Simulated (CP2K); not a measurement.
Two runs for the Si L₂,₃ edge of trifluorosilane. Run A: CP2K XAS_TDP, all-electron GAPW, PBEh(45%), aug-pc-2, TDA, ZORA, spin–orbit coupling. Run B differs in one setting.

First lines with a strength over 0.0003. A:

```
                     atom  energy (eV)  states  strength, one atom
Si2 (bonded to 3 F and H)       103.25       3              0.0003
                                103.47       1              0.0007
                                103.51       1              0.0008
                                103.52       1              0.0013
                                103.56       1              0.0041
```

B:

```
                     atom  energy (eV)  states  strength, one atom
Si2 (bonded to 3 F and H)       107.07       1              0.0008
                                107.12       2              0.0014
                                107.17       1              0.0047
                                107.19       2              0.0008
                                107.23       1              0.0043
```

Q: Which was it: the basis, GW2X switched on, the functional?

GW2X switched on. GW2X shifts the lines nearly together; each 2p level gets its own shift. The lowest line over the strength cut lies at 107.07 eV, against 103.25 eV (PBEh(45%), aug-pc-2).

What the underlying runs cost (CP2K, core-level spectrum, PBEh(45%), all-electron, F3HSi, 5 atoms, basis aug-pc-2): 2 runs, 39 to 65 s each, on 2 threads of Arm Neoverse V1, shared host.

[Banner, clock and machine lines of the logs are left out without a mark of their own.]

[Logs are printed without paths, hosts, clocks, repeated set-up lines and the standing remarks that a program may print on its own settings, such as how far it seeks lower states.]

[Hosts, paths, dates, database ids (printed as entryN), source tags and the programs' standing remarks are cut or masked in the printed files.]
